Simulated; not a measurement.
**Squeezing and shearing random alloy of the zinc-blende GaAs-InAs line, x = 0.625 (64 atoms)**

Aim: relax random alloy of the zinc-blende GaAs-InAs line, x = 0.625 (64 atoms), then change its volume and shape to read moduli from the stress.

Calculated with an electronic-structure code; Kohn-Sham DFT, revPBE, PAW (set soft_2), plane waves.

## (1) The starting structure

The cell holds 64 atoms: 20 In, 32 As and 12 Ga. Its edges and angles: a = 12.050 Å, b = 12.050 Å, c = 12.050 Å, α = 90.0°, β = 90.0°, γ = 90.0°. It derives from GaAs and InAs. Zinc-blende GaAs-InAs: 64 atoms, 20 of 32 Ga sites given to In at random, cell and internal coordinates interpolated linearly between the end members (Vegard's rule); not relaxed, displaced by a Gaussian of 0.02 Å. Lattice constants are starting values near those of PBE.

What the set-up can't give: The Brillouin zone is sampled at Γ only.

## (2) Single point at the start

A single point comes first, to see the forces before anything moves.

File input.yaml:

```yaml
crystal:
  lattice:
    - [12.05, 0.0, 0.0]
    - [0.0, 12.05, 0.0]
    - [0.0, 0.0, 12.05]
  atoms:
    - { symbol: In, position: [0.99931, 0.99991, 0.99645] }
    - { symbol: As, position: [0.12772, 0.12202, 0.1236] }
    - { symbol: In, position: [0.00083, 0.24793, 0.24824] }
    - { symbol: As, position: [0.12349, 0.37592, 0.3788] }
    - { symbol: In, position: [0.25007, 0.99814, 0.25089] }
    - { symbol: As, position: [0.37401, 0.12497, 0.37695] }
    - { symbol: In, position: [0.24876, 0.25001, 0.99854] }
    - { symbol: As, position: [0.37474, 0.37543, 0.12336] }
    - { symbol: In, position: [0.99944, 0.99961, 0.49894] }
    - { symbol: As, position: [0.12303, 0.12264, 0.62475] }
    - { symbol: In, position: [0.99955, 0.2537, 0.74596] }
    - { symbol: As, position: [0.12519, 0.37561, 0.87726] }
    - { symbol: Ga, position: [0.25083, 0.9986, 0.75] }
    - { symbol: As, position: [0.3759, 0.12448, 0.87628] }
    - { symbol: Ga, position: [0.2469, 0.25287, 0.50244] }
    - { symbol: As, position: [0.37444, 0.37601, 0.62508] }
    - { symbol: Ga, position: [0.99862, 0.50015, 0.00166] }
    - { symbol: As, position: [0.12437, 0.62438, 0.12488] }
    - { symbol: Ga, position: [0.00072, 0.75212, 0.24895] }
    - { symbol: As, position: [0.12584, 0.87536, 0.37192] }
    - { symbol: In, position: [0.2493, 0.49978, 0.24993] }
    - { symbol: As, position: [0.37554, 0.62161, 0.37508] }
    - { symbol: Ga, position: [0.24888, 0.74761, 0.00087] }
    - { symbol: As, position: [0.37622, 0.87392, 0.1264] }
    - { symbol: In, position: [0.99937, 0.50011, 0.49818] }
    - { symbol: As, position: [0.12763, 0.62059, 0.62485] }
    - { symbol: In, position: [0.00115, 0.74662, 0.74969] }
    - { symbol: As, position: [0.12487, 0.87637, 0.87707] }
    - { symbol: Ga, position: [0.24933, 0.4977, 0.75227] }
    - { symbol: As, position: [0.37702, 0.62423, 0.87558] }
    - { symbol: Ga, position: [0.25063, 0.75094, 0.50034] }
    - { symbol: As, position: [0.37733, 0.87212, 0.62673] }
    - { symbol: Ga, position: [0.50063, 0.99964, 0.00195] }
    - { symbol: As, position: [0.62111, 0.12693, 0.12564] }
    - { symbol: In, position: [0.49812, 0.25072, 0.2495] }
    - { symbol: As, position: [0.62929, 0.37805, 0.37573] }
    - { symbol: Ga, position: [0.74881, 0.99903, 0.24946] }
    - { symbol: As, position: [0.87407, 0.1235, 0.37402] }
    - { symbol: In, position: [0.74954, 0.24914, 0.99884] }
    - { symbol: As, position: [0.87346, 0.37923, 0.12255] }
    - { symbol: Ga, position: [0.4983, 0.00072, 0.49946] }
    - { symbol: As, position: [0.6257, 0.12633, 0.6271] }
    - { symbol: In, position: [0.50125, 0.24835, 0.75184] }
    - { symbol: As, position: [0.62207, 0.37481, 0.87417] }
    - { symbol: In, position: [0.74824, 0.00098, 0.7497] }
    - { symbol: As, position: [0.87669, 0.12254, 0.8764] }
    - { symbol: In, position: [0.75083, 0.25021, 0.49765] }
    - { symbol: As, position: [0.87458, 0.37243, 0.62154] }
    - { symbol: In, position: [0.50544, 0.50161, 0.00298] }
    - { symbol: As, position: [0.62429, 0.62616, 0.12616] }
    - { symbol: In, position: [0.501, 0.75001, 0.24962] }
    - { symbol: As, position: [0.62156, 0.87601, 0.3757] }
    - { symbol: In, position: [0.75186, 0.49954, 0.25289] }
    - { symbol: As, position: [0.87426, 0.62292, 0.37656] }
    - { symbol: In, position: [0.74922, 0.74792, 0.00021] }
    - { symbol: As, position: [0.87626, 0.8754, 0.12583] }
    - { symbol: Ga, position: [0.50682, 0.50136, 0.50254] }
    - { symbol: As, position: [0.6217, 0.62561, 0.62628] }
    - { symbol: Ga, position: [0.4994, 0.74855, 0.75066] }
    - { symbol: As, position: [0.62448, 0.87401, 0.87691] }
    - { symbol: In, position: [0.75222, 0.5005, 0.74925] }
    - { symbol: As, position: [0.87585, 0.62638, 0.87605] }
    - { symbol: In, position: [0.74759, 0.74944, 0.5006] }
    - { symbol: As, position: [0.87603, 0.87659, 0.62626] }
kpoints:
  mp_grid: { grid: [1, 1, 1] }
hamiltonian:
  xc: revpbe
scf:
  occupations: { method: gaussian, width: 0.025 }
output:
  forces: true
```

Run with:

```console
> dft run input.yaml --threads 4 --pin off --max-ram 8192MiB --backend cpu --events-out ev --progress --plain --runs-dir out
```

Numbers of over 12 decimals in the logs are rounded to 6 here.

Log:

```text
[...]
Pseudopotentials: kind: paw
Pseudopotential: In, paw, valence charge 13, recommended cutoff 420 eV (normal), In.paw
Pseudopotential: As, paw, valence charge 15, recommended cutoff 420 eV (normal), As.paw
Pseudopotential: Ga, paw, valence charge 13, recommended cutoff 420 eV (normal), Ga.paw
[... 5 lines on functional and potentials left out ...]
Crystal: 64 atoms, lattice volume = 1749.690 Å³
Basis set: ecut = 420 eV, 34265 PW (Γ), exchange–correlation on 162×162×162 points (8 copies of the dense FFT grid, shifted against one another)
Bands: 512, of which v1, the nominal top of the filled ones, is band 448 counted from 1 (447 counted from 0)
Symmetry: 1 space group operations
Space group: P1 (ITA 1), of the structure as read, at distance tolerance 1.2e-4 Å
k-points: 1
[... 10 lines on functional and potentials left out ...]
Initial density: superposition of atomic densities (neutral atoms: chi_scale 0, normalization atom), corrected by the library's trained network
Initial wavefunctions: pseudopotential atomic-orbital guess
[...]
SCF iter   1: F=—  HF=-313061.560888 eV  |F-HF|=—  |Δ(HF+E_count)|=         —  Δρ=2.07e-3  dr2=7.59e-2  ethr=1.77e-3  ⟨swp⟩=6.0  Hψ=1829  notcnv=0
preconditioner: auto → LDOS  [metal: Δε(μ)=0.014 eV  Ē_g=13.362 eV  σ=0.025 eV  W_gap=0.30  n_scr=436 (ndim 8)  ℏωp=21.3 eV  f_vac=0.115  D(μ)=105.45/eV (n_scr^D=1044)  β→1.0]
[...]
SCF iter  16: F=—  HF=-313061.505541 eV  |F-HF|=—  |Δ(HF+E_count)|=   6.85e-8  Δρ=1.45e-6  dr2=1.25e-7  ethr=3.03e-11  ⟨swp⟩=2.0  Hψ=742  notcnv=0  defer=59
SCF iter  17: F=-313061.505541 eV  HF=-313061.505541 eV  |F-HF|=6.86e-8  |Δ(HF+E_count)|=   2.83e-8  Δρ=1.03e-6  dr2=8.12e-8  ethr=1.12e-11  ⟨swp⟩=3.0  Hψ=1409  notcnv=0
SCF 1 converged in 17 iterations: F = -313061.505541 eV  dr2 = 8.12e-8
[...]
SCF converged after 17 iterations
Free energy (F): -313061.505541 eV
Harris-Foulkes:  -313061.505541 eV  (|F-HF|=6.86e-8)
Internal energy: -313061.469067 eV  (E = F + TS)
E sigma→0 (E₀):  -313061.487304 eV
Entropy (-TS):   -0.036474 eV (-0.570 meV/atom)
Fermi energy:    7.314443 eV
--- Per-component energies (eV) ---
[...]
Σ components = -313061.505541   (vs F -313061.505541, Δ=0.00e0)
--- Forces (eV/Å), atoms counted from 1 ---
  atom   1  In     0.14643507    -0.07171344     0.50146143
  atom   2  As    -0.24448117     0.13854034     0.06617686
  atom   3  In    -0.01353121     0.21557466    -0.10534352
  atom   4  As     0.64604393    -0.84779513     0.02170822
[...]
atom  64  As    -0.14809088    -0.31832001    -0.02992700
  max |Σ_I F_I| component: 1.60e-5 eV/Å
```

Wall time 37 s (4 threads of Arm Neoverse V2, shared host); peak memory 2.6 GiB; 2.4 min of CPU time.

The r.m.s. force at the start is 0.44 eV/Å.

## (3) Cell and atoms relaxed

The cell is relaxed with the atoms, since the starting lattice needn't suit this functional.

File input.yaml:

```yaml
crystal:
  lattice:
    - [12.05, 0.0, 0.0]
    - [0.0, 12.05, 0.0]
    - [0.0, 0.0, 12.05]
  atoms:
    [... the 64 atom lines of step 2 ...]
kpoints:
  mp_grid: { grid: [1, 1, 1] }
hamiltonian:
  xc: revpbe
scf:
  occupations: { method: gaussian, width: 0.025 }
output:
  forces: true
relax:
  f_tol: 0.05
  max_steps: 150
  cell: {}
```

Log:

```text
[...]
Crystal: 64 atoms, lattice volume = 1749.690 Å³
Basis set: ecut = 420 eV, 34265 PW (Γ), exchange–correlation on 162×162×162 points (8 copies of the dense FFT grid, shifted against one another)
Bands: 538, of which v1, the nominal top of the filled ones, is band 448 counted from 1 (447 counted from 0)
Symmetry: 1 space group operations
[...]
k-points: 1
[...]
SCF iter   1: F=—  HF=-313061.558939 eV  |F-HF|=—  |Δ(HF+E_count)|=         —  Δρ=2.07e-3  dr2=7.55e-2  ethr=1.77e-3  ⟨swp⟩=6.0  Hψ=1938  notcnv=0  defer=3
[...]
SCF iter  17: F=-313061.505541 eV  HF=-313061.505541 eV  |F-HF|=6.96e-8  |Δ(HF+E_count)|=   2.86e-8  Δρ=1.04e-6  dr2=8.22e-8  ethr=1.12e-11  ⟨swp⟩=3.0  Hψ=1434  notcnv=0
SCF 1 converged in 17 iterations: F = -313061.505541 eV  dr2 = 8.22e-8
[...]
relax step   1: F+E_penalty+E_count = -313061.50554065 eV  Δ(F+E_penalty+E_count) = +0.000e0 eV  max|allowed force component| = 1.326e0 eV/Å  Δτ_max = 0.0000 Å  P = +2.764 GPa  Ω = 1749.690 Å³  (17 SCF iters, dr2 threshold 1.00e-7 eV, accepted)
[... from here on, the SCF cycles and remarks between the steps are left out ...]
relax step   2: F+E_penalty+E_count = -313064.24297073 eV  Δ(F+E_penalty+E_count) = -2.737e0 eV  max|allowed force component| = 2.143e-1 eV/Å  Δτ_max = 0.1947 Å  P = -0.854 GPa  Ω = 1854.802 Å³  energy of the carried Pulay correction = -2.191e-2 eV  (13 SCF iters, dr2 threshold 6.40e-6 eV, accepted)
relax step   3: F+E_penalty+E_count = -313064.42460569 eV  Δ(F+E_penalty+E_count) = -1.816e-1 eV  max|allowed force component| = 1.145e-1 eV/Å  Δτ_max = 0.0638 Å  P = -0.096 GPa  Ω = 1823.110 Å³  energy of the carried Pulay correction = -1.544e-2 eV  (10 SCF iters, dr2 threshold 2.87e-6 eV, accepted)
relax step   4: F+E_penalty+E_count = -313064.09194781 eV  Δ(F+E_penalty+E_count) = +3.327e-1 eV  max|allowed force component| = 3.585e-1 eV/Å  Δτ_max = 0.0862 Å  P = +0.027 GPa  Ω = 1814.519 Å³  energy of the carried Pulay correction = -1.366e-2 eV  (8 SCF iters, dr2 threshold 8.20e-7 eV, rejected (line search))
relax step   5: F+E_penalty+E_count = -313064.45153293 eV  Δ(F+E_penalty+E_count) = -2.693e-2 eV  max|allowed force component| = 3.534e-2 eV/Å  Δτ_max = 0.0263 Å  P = +0.007 GPa  Ω = 1819.437 Å³  energy of the carried Pulay correction = -1.468e-2 eV  (14 SCF iters, accepted)
relax step   6: F+E_penalty+E_count = -313064.45823404 eV  Δ(F+E_penalty+E_count) = -6.701e-3 eV  max|allowed force component| = 5.685e-2 eV/Å  Δτ_max = 0.0186 Å  P = +0.060 GPa  Ω = 1817.063 Å³  energy of the carried Pulay correction = -1.419e-2 eV  (9 SCF iters, dr2 threshold 1.86e-8 eV, accepted)
relax step   7: F+E_penalty+E_count = -313064.46534512 eV  Δ(F+E_penalty+E_count) = -7.111e-3 eV  max|allowed force component| = 3.163e-2 eV/Å  Δτ_max = 0.0166 Å  P = +0.001 GPa  Ω = 1819.270 Å³  energy of the carried Pulay correction = -1.465e-2 eV  (7 SCF iters, dr2 threshold 2.02e-7 eV, accepted)
relax step   8: F+E_penalty+E_count = -313064.46896493 eV  Δ(F+E_penalty+E_count) = -3.620e-3 eV  max|allowed force component| = 1.532e-2 eV/Å  Δτ_max = 0.0051 Å  P = -0.012 GPa  Ω = 1819.580 Å³  energy of the carried Pulay correction = -1.471e-2 eV  (9 SCF iters, accepted)
relax step   9: F+E_penalty+E_count = -313064.47041074 eV  Δ(F+E_penalty+E_count) = -1.446e-3 eV  max|allowed force component| = 1.684e-2 eV/Å  Δτ_max = 0.0061 Å  P = -0.012 GPa  Ω = 1819.470 Å³  energy of the carried Pulay correction = -1.469e-2 eV  (9 SCF iters, accepted)
relax step  10: F+E_penalty+E_count = -313064.48420720 eV  Δ(F+E_penalty+E_count) = -1.380e-2 eV  max|allowed force component| = 1.685e-2 eV/Å  Δτ_max = 0.0000 Å  P = -0.013 GPa  Ω = 1819.470 Å³  stress off target by 3.72e-2 GPa  SCF on the basis re-selected at this cell (its energy is not comparable with the rows above)  (8 SCF iters)
basis re-selected at this cell: Δ(F+E_penalty+E_count) = -1.380e-2 eV, ΔP = -0.002 GPa vs the last step (what re-selecting the basis moved, of the pressure what is left beyond the Pulay correction that the steps carried, after the strain that the cell walked since its last selection, [...]
SCF converged after 8 iterations
Free energy (F): -313064.484207 eV
[...]
Internal energy: -313064.484159 eV  (E = F + TS)
E sigma→0 (E₀):  -313064.484183 eV
Entropy (-TS):   -0.000048 eV (-0.001 meV/atom)
Fermi energy:    6.843253 eV
[...]
--- Forces (eV/Å), atoms counted from 1 ---
  atom   1  In    -0.01140174    -0.00592479     0.01281556
  atom   2  As     0.00962325     0.00364255    -0.01420288
  atom   3  In    -0.01684690    -0.00583799     0.00770681
  atom   4  As     0.00427457     0.01049797    -0.00993233
  atom   5  In    -0.00626419    -0.00538083     0.00453929
  atom   6  As     0.01278889     0.00327841    -0.00951702
  atom   7  In    -0.00837106    -0.00421811     0.01069538
  atom   8  As     0.00637289     0.00844916    -0.01310287
  atom   9  In    -0.00324545    -0.00163683     0.00712835
  atom  10  As     0.00724089     0.00473113    -0.00526777
  atom  11  In    -0.00368895    -0.00561900     0.00570916
  atom  12  As     0.00411578     0.00361785    -0.00357238
  atom  13  Ga    -0.00914222    -0.00141898     0.01179252
  atom  14  As     0.00586163     0.00454129    -0.00976485
[...]
atom  63  In    -0.01262935    -0.00637846     0.00414336
  atom  64  As     0.00832889     0.00809003    -0.00625883
  max |Σ_I F_I| component: 1.62e-6 eV/Å
--- Stress (GPa, compression-positive) ---
       -0.011203       0.007362      -0.016616
        0.007362      -0.002626      -0.004181
       -0.016616      -0.004181      -0.026534
  P = ⅓ Tr σ = -0.0135 GPa (-0.135 kbar)
--- Relaxed structure (9 steps of the walk, 8 accepted, 1 SCFs on fresh bases) ---
  F+E_penalty+E_count = -313064.48420720 eV   max|allowed force component| = 1.685e-2 eV/Å   (the final SCF, on the basis selected at the relaxed cell)
  cell:  # Å, volume = 1819.4697 Å³
    - [12.193374, -0.049514, 0.077086]
    - [-0.049514, 12.245133, 0.050471]
    - [0.077086, 0.050471, 12.186792]
  atoms:
    - { symbol: In, position: [1.002569, 0.996108, 1.001121] }
    - { symbol: As, position: [0.126179, 0.122449, 0.127411] }
    - { symbol: In, position: [0.00100463, 0.251214, 0.250062] }
    - { symbol: As, position: [0.132206, 0.363980, 0.383426] }
[...]
- { symbol: As, position: [0.875782, 0.871065, 0.628086] }
```

Run time: 4.9 min. Hardware: 4 threads; peak memory 2.8 GiB.

The relaxation converged after 9 steps, with a largest force component of 0.017 eV/Å.

## (4) Single point at the relaxed geometry

One more single point at the end of the walk gives the fuller output and checks the residual forces.

File input.yaml:

```yaml
crystal:
  lattice:
    - [12.19337, -0.04951, 0.07709]
    - [-0.04951, 12.24513, 0.05047]
    - [0.07709, 0.05047, 12.18679]
  atoms:
    - { symbol: In, position: [0.00257, 0.99611, 0.00112] }
    - { symbol: As, position: [0.12618, 0.12245, 0.12741] }
    - { symbol: In, position: [0.001, 0.25121, 0.25006] }
    - { symbol: As, position: [0.13221, 0.36398, 0.38343] }
    - { symbol: In, position: [0.25321, 0.99607, 0.25245] }
    - { symbol: As, position: [0.37317, 0.12211, 0.38952] }
    [... 52 atom lines left out ...]
    - { symbol: Ga, position: [0.49272, 0.75237, 0.74682] }
    - { symbol: As, position: [0.61082, 0.86929, 0.87487] }
    - { symbol: In, position: [0.74777, 0.50333, 0.7492] }
    - { symbol: As, position: [0.87953, 0.62016, 0.88173] }
    - { symbol: In, position: [0.74664, 0.75225, 0.49797] }
    - { symbol: As, position: [0.87578, 0.87106, 0.62809] }
kpoints:
  mp_grid: { grid: [1, 1, 1] }
hamiltonian:
  xc: revpbe
scf:
  occupations: { method: gaussian, width: 0.025 }
output:
  forces: true
  stress: true
  populations: intrinsic
  dos:
    method: { smearing: { sigma: 0.08 } }
    de: 0.1
    projected: { site_lists: { As: [As], Ga: [Ga], In: [In] } }
  eigenvalues: true
  write_density: true
  write_potential: true
  volumetric_format: npy
  elf: true
```

Log:

```text
[...]
Crystal: 64 atoms, lattice volume = 1819.468 Å³
Basis set: ecut = 420 eV, 35579 PW (Γ), exchange–correlation on 180×180×180 points (8 copies of the dense FFT grid, shifted against one another)
Bands: 538, of which v1, the nominal top of the filled ones, is band 448 counted from 1 (447 counted from 0)
Symmetry: 1 space group operations
[...]
k-points: 1
[...]
SCF iter   1: F=—  HF=-313064.548146 eV  |F-HF|=—  |Δ(HF+E_count)|=         —  Δρ=2.52e-3  dr2=1.15e-1  ethr=1.77e-3  ⟨swp⟩=6.0  Hψ=1937  notcnv=0
[...]
SCF iter   9: F=-313064.484205 eV  HF=-313064.484205 eV  |F-HF|=1.23e-7  |Δ(HF+E_count)|=   7.97e-7  Δρ=1.65e-6  dr2=7.37e-8  ethr=1.12e-11  ⟨swp⟩=11.0  Hψ=4102  notcnv=0
SCF 1 converged in 9 iterations: F = -313064.484205 eV  dr2 = 7.37e-8
[...]
SCF converged after 9 iterations
Free energy (F): -313064.484205 eV
[...]
Internal energy: -313064.484157 eV  (E = F + TS)
E sigma→0 (E₀):  -313064.484181 eV
Entropy (-TS):   -0.000048 eV (-0.001 meV/atom)
Fermi energy:    6.843267 eV
[...]
--- Forces (eV/Å), atoms counted from 1 ---
  atom   1  In    -0.01159032    -0.00613011     0.01301582
  atom   2  As     0.00949040     0.00365488    -0.01407778
  atom   3  In    -0.01646464    -0.00548126     0.00807835
  atom   4  As     0.00369365     0.01018952    -0.01092774
  atom   5  In    -0.00590205    -0.00554286     0.00455449
  atom   6  As     0.01246260     0.00331074    -0.00990300
  atom   7  In    -0.00794775    -0.00474549     0.01041333
  atom   8  As     0.00592409     0.00898453    -0.01268822
  atom   9  In    -0.00352869    -0.00201456     0.00770262
  atom  10  As     0.00676158     0.00524771    -0.00525651
  atom  11  In    -0.00320205    -0.00616872     0.00542760
  atom  12  As     0.00376851     0.00400268    -0.00338377
  atom  13  Ga    -0.00856262    -0.00150184     0.01139732
  atom  14  As     0.00597935     0.00445120    -0.00939589
[...]
atom  63  In    -0.01309988    -0.00636490     0.00436756
  atom  64  As     0.00863847     0.00870284    -0.00662238
  max |Σ_I F_I| component: 8.04e-5 eV/Å
--- Stress (GPa, compression-positive) ---
       -0.011202       0.007205      -0.016297
        0.007205      -0.002447      -0.004405
       -0.016297      -0.004405      -0.026446
  P = ⅓ Tr σ = -0.0134 GPa (-0.134 kbar)
--- Band table (eV) ---
[...]
--- intrinsic populations: 64 sites ---
  site symbol       q [e]
     0     In     12.7226
     1     As     15.2790
     2     In     12.7308
[...]
63     As     15.2829
  spilling = -0.000000 (of n_electrons = 896.000000)
```

Wall time 39 s (4 threads); peak memory 2.9 GiB.

The run gave:

| Quantity | Value |
| --- | --- |
| free energy | -313064.4842 eV |
| free energy per atom | -4891.6326 eV/atom |
| SCF cycles | 9 |
| pressure | -0.01337 GPa |
| r.m.s. force component | 0.00753 eV/Å |
| longest force | 0.02084 eV/Å |
| Fermi energy | 6.843 eV |
| spacing of highest filled and lowest empty level | 0.1264 eV |

(Part 1 of 3 ends here.)

[Logs are printed without paths, hosts, clocks, repeated set-up lines and the standing remarks that a program may print on its own settings, such as how far it seeks lower states.]

[Hosts, paths, dates, database ids (printed as entryN), source tags and the programs' standing remarks are cut or masked in the printed files.]
